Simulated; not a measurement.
**Simulated STM of Ni(100)-(2x1) missing row**

Aim: Tersoff-Hamann images and vacuum spectra of Ni(100)-(2x1) missing row.

Main program and level: unnamed code; plane-wave DFT, PBE, built-in PAW, in the first sound run; inputs show where later runs differ.

Report form: the programs' logs are mostly left out.

**1. Starting point**

The cell holds 7 atoms: 7 Ni. Its edges and angles: a = 4.978 Å, b = 2.489 Å, c = 22.280 Å, α = 90.0°, β = 90.0°, γ = 90.0°. Vacuum lies along c.

**2. Relaxation**

The structure is relaxed first, because levels and dipoles at a surface follow the positions of the outer atoms.

Input file input.yaml:

```yaml
crystal:
  lattice:
    - [4.9780317396, 0.0, 0.0]
    - [0.0, 2.4890158698, 0.0]
    - [0.0, 0.0, 22.28]
  atoms:
    - { symbol: Ni, position: [0.25, 0.5, 0.381508079], spin: 0.7 }
    - { symbol: Ni, position: [0.75, 0.5, 0.381508079], spin: 0.7 }
    - { symbol: Ni, position: [0.0, 0.0, 0.460502693], spin: 0.7 }
    - { symbol: Ni, position: [0.5, 0.0, 0.460502693], spin: 0.7 }
    - { symbol: Ni, position: [0.25, 0.5, 0.539497307], spin: 0.7 }
    - { symbol: Ni, position: [0.75, 0.5, 0.539497307], spin: 0.7 }
    - { symbol: Ni, position: [0.0, 0.0, 0.618491921], spin: 0.7 }
magnetization:
  spin_polarized: true
kpoints:
  mp_grid: { grid: [6, 11, 1] }
hamiltonian:
  xc: pbe
scf:
  occupations: { method: fermi_dirac, width: 0.1 }
  convergence: { dr2_threshold: 1.0e-08 }
efield:
  axis: 3
  dipole_correction: true
  ramp_position: 0.97
  ramp_width: 0.06
relax:
  f_tol: 0.015
  max_steps: 90
  constraints: [{ sites: [0, 1, 2, 3] }]
output:
  write_potential: true
  write_density: true
  volumetric_format: npy
```

On the command line:

```
$ dft run input.yaml --threads 4 --pin off --max-ram 6144MiB --backend cpu --events-out ev --progress --plain --runs-dir out
```

Wall time 2.7 min (4 threads of Arm Neoverse V2, shared host); peak memory 1.2 GiB; 11 min of CPU time.

The steps of the relaxation:

| step | energy less that of the first step (eV) | largest force component (eV/Å) |
| --- | --- | --- |
| 1 | 0.0000 | 0.9726 |
| 2 | -0.0617 | 0.6130 |
| 3 | -0.1007 | 0.0904 |
| 4 | -0.1005 | 0.0649 |
| 5 | -0.1014 | 0.0076 |

Relaxation step 4 was tried and not accepted.

Forces are held to the 4 operations that the run works with; a distortion that breaks them can't arise in this run.

The atoms that moved most (Å):

| atom | dx | dy | dz | length |
| --- | --- | --- | --- | --- |
| Ni7 | 0.000 | 0.000 | -0.199 | 0.199 |
| Ni5 | 0.039 | 0.000 | -0.001 | 0.039 |
| Ni6 | -0.039 | 0.000 | -0.001 | 0.039 |

Final coordinates:

```cif
data_structure
_symmetry_space_group_name_H-M 'P 1'
_symmetry_Int_Tables_number 1
_cell_length_a 4.9780
_cell_length_b 2.4890
_cell_length_c 22.2800
_cell_angle_alpha 90.000
_cell_angle_beta 90.000
_cell_angle_gamma 90.000
_cell_volume 276.06
loop_
_atom_site_label
_atom_site_type_symbol
_atom_site_fract_x
_atom_site_fract_y
_atom_site_fract_z
_atom_site_occupancy
Ni1 Ni 0.25000 0.50000 0.38151 1
Ni2 Ni 0.75000 0.50000 0.38151 1
Ni3 Ni 0.00000 0.00000 0.46050 1
Ni4 Ni 0.50000 0.00000 0.46050 1
Ni5 Ni 0.25787 0.50000 0.53945 1
Ni6 Ni 0.74213 0.50000 0.53945 1
Ni7 Ni 0.00000 0.00000 0.60958 1
```

This step gave:

* energy at zero smearing: -40874.2272 eV
* total moment: 4.921 μB
* site moments: 0.7590, 0.7590, 0.7328, 0.6382, 0.7429, 0.7429, 0.7972 μB
* work function, upper face: 4.448 eV
* work function, lower face: 4.890 eV
* dipole along the normal: 0.03023 e·Å
* step between the vacuum levels: -0.4415 eV

Site moment by atom:

| atom | site moment (μB) |
| --- | --- |
| Ni1 | 0.759 |
| Ni2 | 0.759 |
| Ni3 | 0.733 |
| Ni4 | 0.638 |
| Ni5 | 0.743 |
| Ni6 | 0.743 |
| Ni7 | 0.797 |

The relaxation took 5 steps and lowered the energy by 0.10 eV; the largest force on the free atoms ends at 0.0076 eV/Å.

The work function of the upper face is 4.45 eV.

**3. Images and spectra**

This step: plane-wave DFT, PBE, built-in PAW; Tersoff-Hamann images.

In the Tersoff-Hamann model the current follows the density of the states between the Fermi level and the bias, at the tip's place. That density is a faint tail, so the mesh is dense, empty bands are added and converged tightly, and narrow windows give the spectrum.

Input file input.yaml:

```yaml
crystal:
  lattice:
    - [4.9780317396, 0.0, 0.0]
    - [0.0, 2.4890158698, 0.0]
    - [0.0, 0.0, 22.28]
  atoms:
    - { symbol: Ni, position: [0.25, 0.5, 0.381508079], spin: 0.7 }
    - { symbol: Ni, position: [0.75, 0.5, 0.381508079], spin: 0.7 }
    - { symbol: Ni, position: [0.0, 0.0, 0.460502693], spin: 0.7 }
    - { symbol: Ni, position: [0.5, 0.0, 0.460502693], spin: 0.7 }
    - { symbol: Ni, position: [0.2578713025, 0.5, 0.5394536629], spin: 0.7 }
    - { symbol: Ni, position: [0.7421286975, 0.5, 0.5394536629], spin: 0.7 }
    - { symbol: Ni, position: [0.0, 0.0, 0.6095770691], spin: 0.7 }
magnetization:
  spin_polarized: true
kpoints:
  mp_grid: { grid: [12, 24, 1] }
hamiltonian:
  xc: pbe
scf:
  occupations: { method: fermi_dirac, width: 0.05 }
  convergence: { dr2_threshold: 1.0e-09 }
  n_extra_bands: 17
efield:
  axis: 3
  dipole_correction: true
  ramp_position: 0.97
  ramp_width: 0.06
output:
  band_densities:
    - { e_range: [-0.05, 0] }
    - { e_range: [-0.4, 0] }
    - { e_range: [-1.2, 0] }
    - { e_range: [0, 0.05] }
    - { e_range: [0, 0.4] }
    - { e_range: [0, 1.2] }
    - { e_range: [-2.0, -1.8] }
    - { e_range: [-1.8, -1.6] }
    - { e_range: [-1.6, -1.4] }
    - { e_range: [-1.4, -1.2] }
    - { e_range: [-1.2, -1.0] }
    - { e_range: [-1.0, -0.8] }
    - { e_range: [-0.8, -0.6] }
    - { e_range: [-0.6, -0.4] }
    - { e_range: [-0.4, -0.2] }
    - { e_range: [-0.2, 0.0] }
    - { e_range: [0.0, 0.2] }
    - { e_range: [0.2, 0.4] }
    - { e_range: [0.4, 0.6] }
    - { e_range: [0.6, 0.8] }
    - { e_range: [0.8, 1.0] }
    - { e_range: [1.0, 1.2] }
    - { e_range: [1.2, 1.4] }
    - { e_range: [1.4, 1.6] }
    - { e_range: [1.6, 1.8] }
    - { e_range: [1.8, 2.0] }
  band_residual_tolerance: 0.0001
  dos: { projected: true, e_range: [-5, 4] }
  write_potential: true
  write_density: true
  volumetric_format: npy
```

It took 3.6 min on 4 threads; peak memory 3.7 GiB.

This step gave:

* energy at zero smearing: -40874.2307 eV
* total moment: 4.961 μB
* site moments: 0.7632, 0.7632, 0.7402, 0.6544, 0.7481, 0.7481, 0.8097 μB
* work function, upper face: 4.452 eV
* work function, lower face: 4.907 eV
* dipole along the normal: 0.03120 e·Å
* decay constant at -0.05 V: 1.140 Å⁻¹
* decay constant at -0.4 V: 1.161 Å⁻¹
* decay constant at -1.2 V: 1.200 Å⁻¹
* decay constant at +0.05 V: 1.109 Å⁻¹
* decay constant at +0.4 V: 1.122 Å⁻¹
* decay constant at +1.2 V: 1.025 Å⁻¹
* step between the vacuum levels: -0.4556 eV

Tip height over the top atom over a1 and a2. Constant current at the density 4.383e-04 e/Å^3, sample bias +1.2 V, tip polarisation 0.4 along the up spin.

Ten even steps from '0' (2.45 Å) to '9' (3.24 Å):
```
999876420002467899
999876420002467899
999875420002457899
999875420002457899
999875420002457899
999875420002457899
999875420002457899
999875420002457899
999875420002457899
999875420002457899
999875420002457899
999875420002457899
999875420002457899
999875420002457899
999875420002457899
999876420002467899
999876420002467899
999876420002467899
```
Columns: a1 from 0 to 0.944; rows upwards: a2 from 0 to 0.944.

Tip height over the top atom over a1 and a2. Constant current at the density 2.753e-04 e/Å^3, sample bias -1.2 V.

Ten even steps from '0' (2.36 Å) to '9' (3.25 Å):
```
999876420002467899
999876420002467899
999876420002467899
999876420002467899
999876420002467899
999876420002467899
999876420002467899
999875420002457899
999875420002457899
999875420002457899
999876420002467899
999876420002467899
999876420002467899
999876420002467899
999876420002467899
999876420002467899
999876420002467899
999876420002467899
```
Columns: a1 from 0 to 0.944; rows upwards: a2 from 0 to 0.944.

Tip height over the top atom over a1 and a2. Constant current at the density 2.735e-04 e/Å^3, sample bias -1.2 V, tip polarisation 0.4 along the up spin.

Ten even steps from '_' (2.36 Å) to '@' (3.25 Å):
```
@@@@@@%%##**==::______::==**##%%@@@@
@@@@@@%%##**==::______::==**##%%@@@@
@@@@@@%%##**==::______::==**##%%@@@@
@@@@@@%%##**==::______::==**##%%@@@@
@@@@@@%%##**==::______::==**##%%@@@@
@@@@@@%%##**==::______::==**##%%@@@@
@@@@@@%%##++==::______::==++##%%@@@@
@@@@@@%%##++==::______::==++##%%@@@@
@@@@@@%%##++==::______::==++##%%@@@@
@@@@@@%%##++==::______::==++##%%@@@@
@@@@@@%%##++==::______::==++##%%@@@@
@@@@@@%%##**==::______::==**##%%@@@@
@@@@@@%%##**==::______::==**##%%@@@@
@@@@@@%%##**==::______::==**##%%@@@@
@@@@@@%%##**==::______::==**##%%@@@@
@@@@@@%%##**==::______::==**##%%@@@@
@@@@@@%%##**==::______::==**##%%@@@@
@@@@@@%%##**==::______::==**##%%@@@@
```
Columns: a1 from 0 to 0.944; rows upwards: a2 from 0 to 0.944.

Tip height over the top atom over a1 and a2. Constant current at the density 2.269e-06 e/Å^3, sample bias -1.2 V.

Values in Å, 12 rows by 16 columns, each cell a mean:
```
5.14 5.13 5.10 5.05 4.99 4.92 4.85 4.80 4.78 4.80 4.86 4.93 5.00 5.06 5.10 5.13
5.14 5.13 5.10 5.05 4.99 4.92 4.85 4.80 4.78 4.80 4.86 4.93 5.00 5.06 5.10 5.13
5.14 5.13 5.10 5.05 4.99 4.92 4.85 4.80 4.78 4.80 4.86 4.93 5.00 5.06 5.10 5.13
5.14 5.13 5.10 5.05 4.99 4.92 4.85 4.80 4.78 4.80 4.86 4.93 5.00 5.06 5.10 5.13
5.14 5.13 5.10 5.05 4.99 4.92 4.85 4.80 4.78 4.80 4.86 4.93 5.00 5.06 5.10 5.13
5.14 5.13 5.10 5.05 4.99 4.92 4.85 4.80 4.78 4.80 4.86 4.93 5.00 5.06 5.10 5.13
5.14 5.13 5.10 5.05 4.99 4.92 4.85 4.80 4.78 4.80 4.86 4.93 5.00 5.06 5.10 5.13
5.14 5.13 5.10 5.05 4.99 4.92 4.85 4.80 4.78 4.80 4.86 4.93 5.00 5.06 5.10 5.13
5.14 5.13 5.10 5.05 4.99 4.92 4.85 4.80 4.78 4.80 4.86 4.93 5.00 5.06 5.10 5.13
5.14 5.13 5.10 5.05 4.99 4.92 4.85 4.80 4.78 4.80 4.86 4.93 5.00 5.06 5.10 5.13
5.14 5.13 5.10 5.05 4.99 4.92 4.85 4.80 4.78 4.80 4.86 4.93 5.00 5.06 5.10 5.13
5.14 5.13 5.10 5.05 4.99 4.92 4.85 4.80 4.78 4.80 4.86 4.93 5.00 5.06 5.10 5.13
```
Columns: a1 from 0 to 0.944; rows upwards: a2 from 0 to 0.944.

Density over a1 and a2. Constant height 5 Å over the top atom, sample bias -1.2 V.

Ten even steps from '_' (1.37 × 1e-6 e/Å³) to '@' (3.21 × 1e-6 e/Å³):
```
@@@@%%##++--::..______..::--++##%%@@
@@@@%%##++--::..______..::--++##%%@@
@@@@%%##++--::..______..::--++##%%@@
@@@@%%##++--::..______..::--++##%%@@
@@@@%%##++--::..______..::--++##%%@@
@@@@%%##++--::..______..::--++##%%@@
@@@@%%##++--::..______..::--++##%%@@
@@@@%%##++--::..______..::--++##%%@@
@@@@%%##++--::..______..::--++##%%@@
@@@@%%##++--::..______..::--++##%%@@
@@@@%%##++--::..______..::--++##%%@@
@@@@%%##++--::..______..::--++##%%@@
@@@@%%##++--::..______..::--++##%%@@
@@@@%%##++--::..______..::--++##%%@@
@@@@%%##++--::..______..::--++##%%@@
@@@@%%##++--::..______..::--++##%%@@
@@@@%%##++--::..______..::--++##%%@@
@@@@%%##++--::..______..::--++##%%@@
```
Columns: a1 from 0 to 0.944; rows upwards: a2 from 0 to 0.944.

The local density of states 4 A over the top atom by energy, zero at the Fermi level; values in e/(Å³ eV):

| energy (eV) | mean over the cell | over Ni (atom 7) |
| --- | --- | --- |
| -1.90 | 3.8e-6 | 5.2e-6 |
| -1.70 | 1.7e-6 | 2.5e-6 |
| -1.50 | 3.1e-6 | 4.3e-6 |
| -1.30 | 6.9e-6 | 9.7e-6 |
| -1.10 | 1.1e-5 | 1.6e-5 |
| -0.90 | 2.3e-5 | 3.9e-5 |
| -0.70 | 1.3e-5 | 2.0e-5 |
| -0.50 | 1.5e-5 | 2.1e-5 |
| -0.30 | 3.3e-5 | 5.3e-5 |
| -0.10 | 3.4e-5 | 5.3e-5 |
| -0.03 | 3.5e-5 | 5.4e-5 |
| 0.03 | 4.0e-5 | 5.5e-5 |
| 0.10 | 2.5e-5 | 3.7e-5 |
| 0.30 | 3.5e-5 | 5.0e-5 |
| 0.50 | 3.0e-5 | 4.6e-5 |
| 0.70 | 4.8e-5 | 6.8e-5 |
| 0.90 | 5.4e-5 | 7.6e-5 |
| 1.10 | 9.3e-5 | 1.3e-4 |
| 1.30 | 8.8e-5 | 1.3e-4 |
| 1.50 | 7.8e-5 | 1.1e-4 |
| 1.70 | 1.1e-4 | 1.5e-4 |
| 1.90 | 1.1e-4 | 1.5e-4 |

The spin polarisation of the vacuum states at 4 A by energy, zero at the Fermi level:

| energy (eV) | mean over the cell | over Ni (atom 7) |
| --- | --- | --- |
| -1.90 | 0.547 | 0.647 |
| -1.70 | 0.0474 | -0.0123 |
| -1.50 | 0.486 | 0.546 |
| -1.30 | 0.299 | 0.323 |
| -1.10 | 0.164 | 0.172 |
| -0.90 | 0.588 | 0.610 |
| -0.70 | 0.221 | 0.258 |
| -0.50 | -0.174 | -0.136 |
| -0.30 | -0.265 | -0.344 |
| -0.10 | -0.315 | -0.310 |
| -0.03 | 0.180 | 0.289 |
| 0.03 | 0.200 | 0.277 |
| 0.10 | -0.0961 | -0.00356 |
| 0.30 | -0.364 | -0.342 |
| 0.50 | -0.316 | -0.308 |
| 0.70 | 0.313 | 0.243 |
| 0.90 | 0.0591 | 0.0489 |
| 1.10 | 0.299 | 0.339 |
| 1.30 | -0.0489 | -0.0477 |
| 1.50 | -0.388 | -0.408 |
| 1.70 | -0.201 | -0.206 |
| 1.90 | 0.106 | 0.0548 |

States from 0 to 0.05 eV. The planar mean of the window's density by height over the top atom:

| height over the top atom (Å) | planar mean of the window's density (e/Å³) |
| --- | --- |
| 1.50 | 3.8e-4 |
| 1.75 | 2.3e-4 |
| 2.00 | 1.4e-4 |
| 2.25 | 8.5e-5 |
| 2.50 | 5.1e-5 |
| 2.75 | 3.0e-5 |
| 3.00 | 1.8e-5 |
| 3.25 | 1.0e-5 |
| 3.50 | 6.0e-6 |
| 3.75 | 3.5e-6 |
| 4.00 | 2.0e-6 |
| 4.25 | 1.1e-6 |
| 4.50 | 6.5e-7 |
| 4.75 | 3.7e-7 |
| 5.00 | 2.1e-7 |
| 5.25 | 1.2e-7 |
| 5.50 | 6.8e-8 |
| 5.75 | 3.8e-8 |
| 6.00 | 2.2e-8 |
| 6.25 | 1.2e-8 |
| 6.50 | 6.9e-9 |
| 6.75 | 3.9e-9 |
| 7.00 | 2.2e-9 |

Projected DOS per atom over height of the atomic layer and energy from the Fermi level. Layers: Ni2 Ni2 Ni2 Ni from below.

Ten even steps from '0' (0.07 states/eV) to '9' (4.12 states/eV), each cell a mean:
```
0000
0000
0000
0000
0000
0000
0000
0000
1111
4334
6344
9779
9669
7556
6457
5565
3454
3442
2431
1321
0210
0000
```
Columns: height of the atomic layer (Å) from 8.5 to 13.6 (not evenly spaced); rows upwards: energy from the Fermi level (eV) from -4.97 to 3.92.

Site moment by atom:

| atom | site moment (μB) |
| --- | --- |
| Ni1 | 0.763 |
| Ni2 | 0.763 |
| Ni3 | 0.740 |
| Ni4 | 0.654 |
| Ni5 | 0.748 |
| Ni6 | 0.748 |
| Ni7 | 0.810 |

Spin density in the ca plane at fractional y = 0.500, with atoms of Ni within 0.2 Å of it.

Ten even steps from '0' (0.0 e/Å³) to '9' (2.2 e/Å³), each cell a mean:
```
00000000000000000000000000000000000000000000
00000000000000001100000000000000000000000000
00000000000000016600000002730000000000000000
00000000000000016500000002830000000000000000
00000000000000001100000000110000000000000000
00000000000000000000000000000000000000000000
00000000000000000000000000000000000000000000
00000000000000000000000000000000000000000000
00000000000000003300000001420000000000000000
00000000000000017700000003940000000000000000
00000000000000003300000001210000000000000000
00000000000000000000000000000000000000000000
00000000000000000000000000000000000000000000
```
Columns run along c (16.0 Å, from fractional 0.12 to 0.83 of the cell), rows up along a (5.0 Å). Atoms in or near the plane, at fractional coordinates: Ni at (0.38, 0.25), Ni at (0.38, 0.75), Ni at (0.54, 0.26), Ni at (0.54, 0.74).

Band density in the ca plane at fractional y = 0.500, with atoms of Ni within 0.2 Å of it.

Values in Å⁻³, 7 rows by 16 columns, each cell a mean:
```
0.00 0.00 0.00 0.00 0.00 0.00 0.01 0.00 0.00 0.01 0.00 0.00 0.00 0.00 0.00 0.00
0.00 0.00 0.00 0.00 0.00 0.04 0.12 0.00 0.00 0.09 0.01 0.00 0.00 0.00 0.00 0.00
0.00 0.00 0.00 0.00 0.00 0.01 0.02 0.00 0.00 0.02 0.01 0.00 0.00 0.00 0.00 0.00
0.00 0.00 0.00 0.00 0.00 0.00 0.00 0.00 0.00 0.00 0.00 0.00 0.00 0.00 0.00 0.00
0.00 0.00 0.00 0.00 0.00 0.02 0.05 0.00 0.00 0.05 0.01 0.00 0.00 0.00 0.00 0.00
0.00 0.00 0.00 0.00 0.00 0.03 0.09 0.00 0.00 0.07 0.01 0.00 0.00 0.00 0.00 0.00
0.00 0.00 0.00 0.00 0.00 0.00 0.00 0.00 0.00 0.00 0.00 0.00 0.00 0.00 0.00 0.00
```
Columns run along c (16.0 Å, from fractional 0.12 to 0.83 of the cell), rows up along a (5.0 Å). Atoms in or near the plane, at fractional coordinates: Ni at (0.38, 0.25), Ni at (0.38, 0.75), Ni at (0.54, 0.26), Ni at (0.54, 0.74).

Band density in the ca plane at fractional y = 0.500, with atoms of Ni within 0.2 Å of it.

Values in units of 1e-1 Å⁻³, 7 rows by 16 columns, each cell a mean:
```
0.0 0.0 0.0 0.0 0.0 0.4 0.7 0.0 0.1 0.6 0.1 0.1 0.1 0.0 0.0 0.0
0.0 0.0 0.0 0.0 0.1 3.8 9.9 0.1 0.2 8.0 1.0 0.1 0.0 0.0 0.0 0.0
0.0 0.0 0.0 0.0 0.1 0.8 1.6 0.1 0.1 1.9 0.4 0.0 0.0 0.0 0.0 0.0
0.0 0.0 0.0 0.0 0.0 0.2 0.1 0.0 0.0 0.1 0.1 0.0 0.0 0.0 0.0 0.0
0.0 0.0 0.0 0.0 0.1 1.8 4.6 0.1 0.1 4.4 0.8 0.0 0.0 0.0 0.0 0.0
0.0 0.0 0.0 0.0 0.1 3.0 7.3 0.1 0.1 5.7 0.7 0.1 0.0 0.0 0.0 0.0
0.0 0.0 0.0 0.0 0.0 0.2 0.2 0.0 0.0 0.2 0.1 0.1 0.1 0.0 0.0 0.0
```
Columns run along c (16.0 Å, from fractional 0.12 to 0.83 of the cell), rows up along a (5.0 Å). Atoms in or near the plane, at fractional coordinates: Ni at (0.38, 0.25), Ni at (0.38, 0.75), Ni at (0.54, 0.26), Ni at (0.54, 0.74).

By hand: a state at energy E under a flat barrier decays with κ = 0.512 √(barrier in eV) Å⁻¹. For the window at +0.05 V the mean barrier is 4.45 − (+0.03) = 4.43 eV, so κ = 1.08 Å⁻¹ for states at the zone centre; the fit gives 1.11 Å⁻¹. It is larger, as for states with momentum along the surface, which decay faster.

Over the biases and setpoints the corrugation runs from 0.22 to 0.94 Å.

**4. The same run with other settings**

A run with a changed input: it repeats the earlier run that gave the images with kpoints.mp_grid.grid from [12, 24, 1] to [3, 6, 1]; its output block differs too.

input.yaml, the sections that differ from step 3:

```yaml
kpoints:
  mp_grid: { grid: [3, 6, 1] }
output:
  band_densities: [{ e_range: [-0.4, 0] }, { e_range: [0, 0.4] }]
  write_potential: true
  write_density: true
  volumetric_format: npy
# crystal, magnetization, hamiltonian, scf, efield: as in step 3
```

It took 18 s on 4 threads; peak memory 0.91 GiB.

| quantity | this run | earlier run | difference |
| --- | --- | --- | --- |
| work function, upper face (eV) | 4.440 | 4.452 | -0.011 |
| work function, lower face (eV) | 4.883 | 4.907 | -0.025 |
| dipole along the normal (e·Å) | 0.03030 | 0.03120 | -9.0e-4 |
| total moment (μB) | 5.050 | 4.961 | 0.088 |
| decay constant at -0.4 V (Å⁻¹) | 1.185 | 1.161 | 0.024 |
| corrugation at -0.4 V, setpoint from 3 Å (Å) | 1.098 | 0.9421 | 0.16 |
| corrugation at -0.4 V, setpoint from 3 Å, polarised tip (Å) | 0.9970 | 0.8822 | 0.11 |
| decay constant at +0.4 V (Å⁻¹) | 1.111 | 1.122 | -0.011 |
| corrugation at +0.4 V, setpoint from 3 Å (Å) | 0.5861 | 0.7119 | -0.13 |

What moves beyond 0.01 in its unit (for the dipole 0.5 % and 5e-5 e·Å, for corrugations under 0.1 Å a tenth of their size): corrugation at -0.4 V, setpoint from 3 Å (+0.156 Å), corrugation at +0.4 V, setpoint from 3 Å (-0.126 Å), corrugation at -0.4 V, setpoint from 3 Å, polarised tip (+0.115 Å), dipole along the normal (-0.000903 e·Å) and total moment (+0.0885 μB), among others.

The change shows in the results, which are not taken further.

(Continued in part 2 of 2.)

[Logs are printed without paths, hosts, clocks, repeated set-up lines and the standing remarks that a program may print on its own settings, such as how far it seeks lower states.]

[Hosts, paths, dates, database ids (printed as entryN), source tags and the programs' standing remarks are cut or masked in the printed files.]
